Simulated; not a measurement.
# Ti2CO2 MXene monolayer: dipole of the cell against applied field, fitted and tested on a withheld row

System: Ti2CO2 MXene monolayer, 2 O, 2 Ti and 1 C in the cell. Cell as run: a = 3.010, b = 3.010, c = 22.432 Å, angles 90.0, 90.0, 120.0°, 5 atoms. From the study “Ti2CO2 MXene monolayer in a perpendicular field”.

Method: plane-wave DFT, PBE-D3(BJ), built-in PAW; response to a field along the normal, atoms held. The program's warnings: xc potential rough in thin density. Semilocal functionals give gaps that are too small, and excitons are not included.

Computed values, one withheld:

```csv
applied field (V/Å),dipole of the cell (e·Å)
-0.25,-0.0589
-0.03,-0.0071
0,0.0000
0.03,0.0071
0.15,?
0.25,0.0588
```

Q: Fit the rows given and predict the dipole of the cell at applied field = 0.15 V/Å.

**Law.** In a weak field the induced dipole is proportional to the field, so the points should lie on a straight line whose intercept is the permanent dipole. In symbols, p = c0 + c1 F, with dipole of the cell in e·Å.

**Fit.** Least squares on 5 rows: the means are 0 for F and -2.0000e-5 for the value; the sums about the means are Sxx = 0.1268 and Sxy = 0.029851. So c1 = Sxy/Sxx = 0.235418 and c0 = -2.0000e-5 − c1 × 0 = -2.0000e-5.

```csv
applied field (V/Å),computed,fit,computed − fit
-0.25,-0.0589,-0.05887,-0.00003
-0.03,-0.0071,-0.00708,-0.00002
0,0.0000,-0.00002,0.00002
0.03,0.0071,0.00704,0.00006
0.25,0.0588,0.05883,-0.00003
```

The slope, 0.235 e Å²/V, is the response of the cell; times 14.40 eV Å it is a polarisability volume α of 3.39 Å³. Over the cell's area of 7.846 Å², 4πα/A = 5.43 Å, which in a slab model is d (1 − 1/ε).

**Prediction.** At applied field = 0.15 V/Å the law predicts 0.03529 e·Å. The computed value is 0.0353 e·Å, within one unit of its last digit of the prediction. The row lies between fitted rows, so this is an interpolation. The miss is of the size of the rounding of the printed values.

Measured cost of this study's runs, whether or not they are used above (PBE-D3(BJ), Ti2CO2, 5 atoms, k-mesh 18×18×1, cutoff 420 eV), all on 4 threads of Intel Xeon Platinum 8488C (Sapphire Rapids), shared host:

| run | runs | wall time |
| --- | --- | --- |
| SCF, bands and DOS | 2 | 16 to 17 s each |
| SCF and bands | 4 | 5.9 to 6.1 s each |

[Logs are printed without paths, hosts, clocks, repeated set-up lines and the standing remarks that a program may print on its own settings, such as how far it seeks lower states.]

[Hosts, paths, dates, database ids (printed as entryN), source tags and the programs' standing remarks are cut or masked in the printed files.]

[Maps of the electrostatic potential energy from the program leave out the sawtooth potential of an applied field or a dipole correction, so their vacuum need not be flat; planar profiles and work functions include it.]
